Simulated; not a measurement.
Records of electronic-structure calculations.

```
Honeycomb AsN monolayer in a perpendicular field
1.0
     2.93187    0.00000    0.00000
    -1.46594    2.53907    0.00000
     0.00000    0.00000   18.92816
N As
1 1
Direct
  0.66667 0.33333 0.47548
  0.33333 0.66667 0.52452
# method: plane-wave DFT, r2SCAN-D4, built-in PAW (and 9 further levels or steps)
# program: unnamed code
# settings of one run: cutoff 500 eV, 18×18×1 k-mesh, smearing width 0.02585 eV, 1 layers, stack honeycomb AsN monolayer
# cost: 17 runs, 4.5 min in all on 2 threads of Arm Neoverse V2, shared host (the runs of this entry)
# notes: The program’s warnings: xc potential rough in thin density. Across the functionals the thickness runs from 3.04 to 3.11 Å; those runs use a coarser k-mesh, so they are to be compared with each other. Semilocal functionals give gaps that are too small, and excitons are not included. Spin-orbit coupling is left out.
# gap without field: 2.34 eV
# ionisation energy, upper face: 6.06 eV
# electron affinity, upper face: 3.72 eV
# step between the vacuum levels: -1.75 eV
# equivalent conductor thickness, atoms held: 3.05 Å
# equivalent conductor thickness, LDA: 3.11 Å
# equivalent conductor thickness, PBE: 3.11 Å
# equivalent conductor thickness, r2SCAN: 3.05 Å
# equivalent conductor thickness, HSE06: 3.04 Å
```

[Logs are printed without paths, hosts, clocks, repeated set-up lines and the standing remarks that a program may print on its own settings, such as how far it seeks lower states.]

[Hosts, paths, dates, database ids (printed as entryN), source tags and the programs' standing remarks are cut or masked in the printed files.]

[Maps of the electrostatic potential energy from the program leave out the sawtooth potential of an applied field or a dipole correction, so their vacuum need not be flat; planar profiles and work functions include it.]
